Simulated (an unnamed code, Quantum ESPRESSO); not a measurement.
# Sc(0001), 4 layers: capacitance across a vacuum gap, part 2 of 6

How does the Fermi level of Sc(0001), 4 layers move as charge is added against a counter-electrode?

Quantum ESPRESSO 7.5; plane-wave DFT, PBE, GBRV ultrasoft pseudopotentials; geometry by the unnamed code with PAW datasets.

So far. Step 2 (Relaxation with the unnamed code): The relaxation lowers the energy by 4 meV an atom. Held were the atoms numbered 1 and 2; the forces quoted are those on the free ones.

## (3) Self-consistent run: charge -0.0285 e

ESM with bc3 puts vacuum below and a metal electrode at the cell's upper end, z = c/2, which holds the counter charge and sets the zero of potential. tot_charge counts missing electrons, so a negative value adds electrons. The energies and forces that the log prints for charged cells are not used here.

Level of this step: plane-wave DFT, PBE, GBRV ultrasoft pseudopotentials (Quantum ESPRESSO 7.5).

File q0.in:

```
&control
  prefix = 'q0'
  outdir = './out'
  pseudo_dir = './pseudo'
  calculation = 'scf'
  tprnfor = .true.
/
&system
  ibrav = 0
  nat = 4
  ntyp = 1
  ecutwfc = 40
  ecutrho = 200
  occupations = 'smearing'
  smearing = 'mv'
  degauss = 0.02
  assume_isolated = 'esm'
  esm_bc = 'bc3'
  tot_charge = -0.0285
/
&electrons
  conv_thr = 1e-08
  mixing_beta = 0.4
  electron_maxstep = 120
  mixing_mode = 'local-TF'
/
ATOMIC_SPECIES
  Sc  44.9559  sc_pbe_v1.uspp.F.UPF
CELL_PARAMETERS angstrom
  3.30999999998470 0.00000000000000 0.00000000000000
  1.65499999999235 2.86654408651325 0.00000000000000
  0.00000000000000 0.00000000000000 22.91421000000000
ATOMIC_POSITIONS crystal
  Sc  0.666666666667 0.666666666667 -0.147608591076
  Sc  0.000000000000 0.000000000000 -0.032480467576
  Sc  0.666666666667 0.666666666667 0.081789807884
  Sc  -0.000000000000 0.000000000000 0.191249633032
K_POINTS automatic
  12 12 1 0 0 0
```

The run is started by

```console
$ OMP_NUM_THREADS=1 mpirun -n 4 pw.x -nk 4 -in q0.in > q0.out
```

Output:

```text
Program PWSCF v.7.5 starts
[citation notice left out]

     Parallel version (MPI & OpenMP), running on       4 processor cores
     Number of MPI processes:                 4
     Threads/MPI process:                     1

     MPI processes distributed on     1 nodes
[...]
Current dimensions of program PWSCF are:
     Max number of different atomic species (ntypx) = 10
     Max number of k-points (npk) =  40000
     Max angular momentum in pseudopotentials (lmaxx) =  4
     Message from routine setup:
     using ibrav=0 with symmetry is DISCOURAGED, use correct ibrav instead

     K-points division:     npool     =       4
     Subspace diagonalization in iterative solution of the eigenvalue problem:
     a serial algorithm will be used

     G-vector sticks info
     --------------------
     sticks:   dense  smooth     PW     G-vecs:    dense   smooth      PW
     Sum         547     433    139                70041    50275    8803

     Using Slab Decomposition

     bravais-lattice index     =            0
     lattice parameter (alat)  =       6.2550  a.u.
     unit-cell volume          =    1467.1959 (a.u.)^3
     number of atoms/cell      =            4
     number of atomic types    =            1
     number of electrons       =        44.03
     number of Kohn-Sham states=           26
     kinetic-energy cutoff     =      40.0000  Ry
     charge density cutoff     =     200.0000  Ry
     scf convergence threshold =      1.0E-08
     mixing beta               =       0.4000
     number of iterations used =            8  local-TF  mixing
     Exchange-correlation= SLA  PW   PBE  PBE
                           (   1   4   3   4   0   0   0)

     Effective Screening Medium Method
     =================================
     Boundary Conditions: Vacuum-Slab-Metal
     total charge in unit cell        =  -0.0285
     grid points for fit at edges     =        4

     celldm(1)=   6.254993  celldm(2)=   0.000000  celldm(3)=   0.000000
     celldm(4)=   0.000000  celldm(5)=   0.000000  celldm(6)=   0.000000

     crystal axes: (cart. coord. in units of alat)
               a(1) = (   1.000000   0.000000   0.000000 )
               a(2) = (   0.500000   0.866025   0.000000 )
               a(3) = (   0.000000   0.000000   6.922722 )

     reciprocal axes: (cart. coord. in units 2 pi/alat)
               b(1) = (  1.000000 -0.577350  0.000000 )
               b(2) = (  0.000000  1.154701  0.000000 )
               b(3) = (  0.000000  0.000000  0.144452 )

     PseudoPot. # 1 for Sc read from file:
     ./pseudo/sc_pbe_v1.uspp.F.UPF
     Pseudo is Ultrasoft + core correction, Zval = 11.0
     Generated by new atomic code, or converted to UPF format
     Using radial grid of  849 points,  6 beta functions with:
                l(1) =   0
                l(2) =   0
                l(3) =   1
                l(4) =   1
                l(5) =   2
                l(6) =   2
     Q(r) pseudized with  6 coefficients,  rinner =    1.200   1.200   1.200
                                                       1.200   1.200

     atomic species   valence    mass     pseudopotential
     Sc               11.00    44.95590     Sc( 1.00)

      6 Sym. Ops. (no inversion) found

   Cartesian axes

     site n.     atom                  positions (alat units)
         1        Sc     tau(   1) = (   1.0000000   0.5773503  -1.0218532  )
         2        Sc     tau(   2) = (   0.0000000   0.0000000  -0.2248532  )
         3        Sc     tau(   3) = (   1.0000000   0.5773503   0.5662081  )
         4        Sc     tau(   4) = (   0.0000000   0.0000000   1.3239681  )

     number of k points=    19  Marzari-Vanderbilt smearing, width (Ry)=  0.0200
                       cart. coord. in units 2pi/alat
        k(    1) = (   0.0000000   0.0000000   0.0000000), wk =   0.0138889
        k(    2) = (   0.0000000   0.0962250   0.0000000), wk =   0.0833333
        k(    3) = (   0.0000000   0.1924501   0.0000000), wk =   0.0833333
        k(    4) = (   0.0000000   0.2886751   0.0000000), wk =   0.0833333
        k(    5) = (   0.0000000   0.3849002   0.0000000), wk =   0.0833333
        k(    6) = (   0.0000000   0.4811252   0.0000000), wk =   0.0833333
        k(    7) = (   0.0000000  -0.5773503   0.0000000), wk =   0.0416667
        k(    8) = (   0.0833333   0.1443376   0.0000000), wk =   0.0833333
        k(    9) = (   0.0833333   0.2405626   0.0000000), wk =   0.1666667
        k(   10) = (   0.0833333   0.3367877   0.0000000), wk =   0.1666667
[...]
k(   19) = (   0.3333333  -0.5773503   0.0000000), wk =   0.0277778

     Dense  grid:    70041 G-vectors     FFT dimensions: (  30,  30, 200)

     Smooth grid:    50275 G-vectors     FFT dimensions: (  25,  25, 180)

     Check: negative core charge=   -0.000003

     Initial potential from superposition of free atoms

     starting charge      43.9904, renormalised to      44.0285

     negative rho (up, down):  8.650E-04 0.000E+00
     Starting wfcs are   52 randomized atomic wfcs

     Self-consistent Calculation

     iteration #  1     ecut=    40.00 Ry     beta= 0.40
     Davidson diagonalization with overlap
     ethr =  1.00E-02,  avg # of iterations =  1.0

     negative rho (up, down):  7.730E-04 0.000E+00

     total energy              =    -377.08699550 Ry
     estimated scf accuracy    <      11.19430518 Ry

     iteration #  2     ecut=    40.00 Ry     beta= 0.40
[...]
negative rho (up, down):  2.604E-05 0.000E+00

[...]
total energy              =    -377.12182013 Ry
     estimated scf accuracy    <       2.00451233 Ry

     iteration #  3     ecut=    40.00 Ry     beta= 0.40
[...]
total energy              =    -376.97012080 Ry
     estimated scf accuracy    <       1.29857855 Ry

     iteration #  4     ecut=    40.00 Ry     beta= 0.40
[...]
negative rho (up, down):  5.509E-08 0.000E+00

[...]
total energy              =    -376.98310067 Ry
     estimated scf accuracy    <       1.34539241 Ry

     iteration #  5     ecut=    40.00 Ry     beta= 0.40
[...]
total energy              =    -376.93518756 Ry
     estimated scf accuracy    <       0.41965921 Ry

     iteration #  6     ecut=    40.00 Ry     beta= 0.40
[...]
c_bands:  1 eigenvalues not converged
     c_bands:  3 eigenvalues not converged
     c_bands:  3 eigenvalues not converged
     c_bands:  5 eigenvalues not converged
[...]
negative rho (up, down):  2.673E-07 0.000E+00

[...]
total energy              =    -377.25208339 Ry
     estimated scf accuracy    <      40.28598167 Ry

     iteration #  7     ecut=    40.00 Ry     beta= 0.40
[...]
negative rho (up, down):  6.388E-06 0.000E+00

[...]
total energy              =    -377.29162019 Ry
     estimated scf accuracy    <      21.59588612 Ry

     iteration #  8     ecut=    40.00 Ry     beta= 0.40
[...]
negative rho (up, down):  2.523E-05 0.000E+00

[...]
total energy              =    -377.25086424 Ry
     estimated scf accuracy    <      16.95703192 Ry

     iteration #  9     ecut=    40.00 Ry     beta= 0.40
[...]
negative rho (up, down):  1.613E-04 0.000E+00

[...]
total energy              =    -376.91504904 Ry
     estimated scf accuracy    <      15.16949010 Ry

     iteration # 10     ecut=    40.00 Ry     beta= 0.40
[...]
c_bands:  1 eigenvalues not converged
[...]
negative rho (up, down):  2.066E-04 0.000E+00

[...]
total energy              =    -377.34584927 Ry
     estimated scf accuracy    <       3.07531379 Ry

     iteration # 11     ecut=    40.00 Ry     beta= 0.40
[...]
negative rho (up, down):  8.405E-05 0.000E+00

[...]
total energy              =    -377.33004547 Ry
     estimated scf accuracy    <       3.07967543 Ry

     iteration # 12     ecut=    40.00 Ry     beta= 0.40
[...]
negative rho (up, down):  1.818E-06 0.000E+00

[...]
total energy              =    -377.21545766 Ry
     estimated scf accuracy    <       2.74478850 Ry

[... 53 further iterations ...]
     iteration # 66     ecut=    40.00 Ry     beta= 0.40
[...]
negative rho (up, down):  5.501E-04 0.000E+00

[...]
total energy              =    -377.19015719 Ry
     estimated scf accuracy    <       0.00000032 Ry

     iteration # 67     ecut=    40.00 Ry     beta= 0.40
[...]
negative rho (up, down):  5.474E-04 0.000E+00

[...]
total energy              =    -377.19015863 Ry
     estimated scf accuracy    <       0.00000032 Ry

     iteration # 68     ecut=    40.00 Ry     beta= 0.40
[...]
negative rho (up, down):  5.479E-04 0.000E+00

[...]
total energy              =    -377.19015690 Ry
     estimated scf accuracy    <       0.00000031 Ry

     iteration # 69     ecut=    40.00 Ry     beta= 0.40
[...]
negative rho (up, down):  5.374E-04 0.000E+00

[...]
total energy              =    -377.19015625 Ry
     estimated scf accuracy    <       0.00000044 Ry

     iteration # 70     ecut=    40.00 Ry     beta= 0.40
[...]
negative rho (up, down):  5.337E-04 0.000E+00

[...]
total energy              =    -377.19015027 Ry
     estimated scf accuracy    <       0.00000030 Ry

     iteration # 71     ecut=    40.00 Ry     beta= 0.40
[...]
negative rho (up, down):  5.502E-04 0.000E+00

[...]
total energy              =    -377.19014798 Ry
     estimated scf accuracy    <       0.00000006 Ry

     iteration # 72     ecut=    40.00 Ry     beta= 0.40
[...]
negative rho (up, down):  5.521E-04 0.000E+00

[...]
total energy              =    -377.19014384 Ry
     estimated scf accuracy    <       0.00000032 Ry

     iteration # 73     ecut=    40.00 Ry     beta= 0.40
[...]
negative rho (up, down):  5.512E-04 0.000E+00

[...]
total energy              =    -377.19013969 Ry
     estimated scf accuracy    <       0.00000018 Ry

     iteration # 74     ecut=    40.00 Ry     beta= 0.40
[...]
negative rho (up, down):  5.531E-04 0.000E+00

[...]
total energy              =    -377.19014227 Ry
     estimated scf accuracy    <       0.00000003 Ry

     iteration # 75     ecut=    40.00 Ry     beta= 0.40
[...]
negative rho (up, down):  5.530E-04 0.000E+00

[...]
End of self-consistent calculation

          k = 0.0000 0.0000 0.0000 (  6303 PWs)   bands (ev):

   -51.1204 -51.0070 -50.6582 -50.5291 -29.8277 -29.7233 -29.5694 -29.5694
   -29.4677 -29.4677 -29.3389 -29.1326 -29.1326 -29.1074 -29.0058 -29.0058
    -6.0846  -5.3899  -4.3505  -3.2973  -1.2897  -1.1695  -0.6848  -0.1865
     0.1446   0.1485

          k = 0.0000 0.0962 0.0000 (  6283 PWs)   bands (ev):

   -51.1182 -51.0048 -50.6560 -50.5271 -29.8244 -29.7196 -29.5877 -29.5735
   -29.4868 -29.4719 -29.3352 -29.1536 -29.1369 -29.1041 -29.0222 -29.0096
    -5.9352  -5.2448  -4.2120  -3.1660  -1.2529  -1.1535  -0.7683  -0.2292
    -0.0168   0.0152

          k = 0.0000 0.1925 0.0000 (  6249 PWs)   bands (ev):

   -51.1122 -50.9986 -50.6497 -50.5215 -29.8157 -29.7098 -29.6371 -29.5849
   -29.5378 -29.4835 -29.3268 -29.2031 -29.1487 -29.1037 -29.0657 -29.0202
    -5.5024  -4.8279  -3.8205  -2.8047  -1.2171  -1.1867  -0.9108  -0.3760
    -0.3272  -0.2257

          k = 0.0000 0.2887 0.0000 (  6267 PWs)   bands (ev):

   -51.1039 -50.9902 -50.6411 -50.5139 -29.8041 -29.7035 -29.6968 -29.6055
   -29.6004 -29.4994 -29.3206 -29.2647 -29.1647 -29.1256 -29.1033 -29.0346
    -4.8352  -4.2012  -3.2612  -2.3348  -1.3852  -1.2687  -1.0081  -0.7452
    -0.6730  -0.2230

          k = 0.0000 0.3849 0.0000 (  6273 PWs)   bands (ev):

   -51.0957 -50.9817 -50.6325 -50.5063 -29.7933 -29.7681 -29.6873 -29.6695
   -29.6158 -29.5152 -29.3426 -29.3019 -29.1806 -29.1721 -29.1109 -29.0489
    -4.0264  -3.4923  -2.7323  -2.0354  -1.5709  -1.3781  -1.1772  -0.9440
    -0.8567  -0.2253

          k = 0.0000 0.4811 0.0000 (  6299 PWs)   bands (ev):

   -51.0896 -50.9755 -50.6262 -50.5008 -29.8160 -29.7847 -29.7214 -29.6753
   -29.6271 -29.5267 -29.3828 -29.3121 -29.1963 -29.1923 -29.1175 -29.0594
    -3.2351  -2.9094  -2.4987  -2.1226  -1.7061  -1.4447  -1.3426  -0.8503
    -0.7865  -0.1476

[...]
the Fermi energy is    -1.2370 ev

!    total energy              =    -377.19014128 Ry
     estimated scf accuracy    <          5.1E-09 Ry
     smearing contrib. (-TS)   =      -0.00545896 Ry
     internal energy E=F+TS    =    -377.18468232 Ry

     The total energy is F=E-TS. E is the sum of the following terms:
     one-electron contribution =  -25225.14023533 Ry
     hartree contribution      =   12602.75042796 Ry
     xc contribution           =     -53.16093949 Ry
     ewald contribution        =   12298.36606454 Ry

     convergence has been achieved in  75 iterations

     negative rho (up, down):  5.530E-04 0.000E+00

     Forces acting on atoms (cartesian axes, Ry/au):

     atom    1 type  1   force =     0.00000000    0.00000000    0.00969576
     atom    2 type  1   force =     0.00000000    0.00000000   -0.00907511
     atom    3 type  1   force =     0.00000000    0.00000000   -0.00114437
     atom    4 type  1   force =     0.00000000    0.00000000    0.00047094

     Total force =     0.013338     Total SCF correction =     0.000515

[...]
=------------------------------------------------------------------------------=
   JOB DONE.
=------------------------------------------------------------------------------=
[...]
```

Numbers from this step:

```
Fermi energy                                                   : -1.237 eV
vacuum line at the lower end of the cell, over the Fermi level : 3.581 eV
slope of the potential above                                   : -0.5437 eV/Å
vacuum line at the upper end of the cell, over the Fermi level : 1.236 eV
```

The potential energy, planar mean oscillates, so the rows of the table below give means over windows of 2.63 Å about each position, cut where the curve ends. Its maxima inside the range that stand out by 2 % of the span (Å: eV): -2.1: 0.933, 0.6: 0.676, 3.1: 0.414, 7.1: 3.26. Its minima: -3.4: -12.8, -0.7: -12.4, 1.8: -12.3, 4.3: -12.7.

Electrostatic potential energy of an electron; zero at the Fermi level. Table of potential energy, planar mean by z; means over each step:

```tsv
z (Å)	potential energy, planar mean (eV)
-10.15	3.58
-7.52	3.55
-4.89	-0.480
-2.26	-5.13
0.37	-5.24
3.00	-5.74
5.63	-1.97
8.26	2.87
10.89	1.78
```

The run needed 75 iterations to bring the estimated error under 1e-08 Ry.

Inside the slab this potential holds the local part of the pseudopotentials, which can be repulsive at the nuclei; only its value in the vacuum has a meaning of its own.

Gauss's law asks for a slope of 180.95 q/A = -0.544 eV/Å in the gap; the run gives -0.544.

(Part 2 of 6 ends here.)

[Logs are printed without paths, hosts, clocks, repeated set-up lines and the standing remarks that a program may print on its own settings, such as how far it seeks lower states.]

[Hosts, paths, dates, database ids (printed as entryN), source tags and the programs' standing remarks are cut or masked in the printed files.]

[Maps of the electrostatic potential energy from the unnamed code leave out the sawtooth potential of an applied field or a dipole correction, so their vacuum need not be flat; planar profiles and work functions include it.]
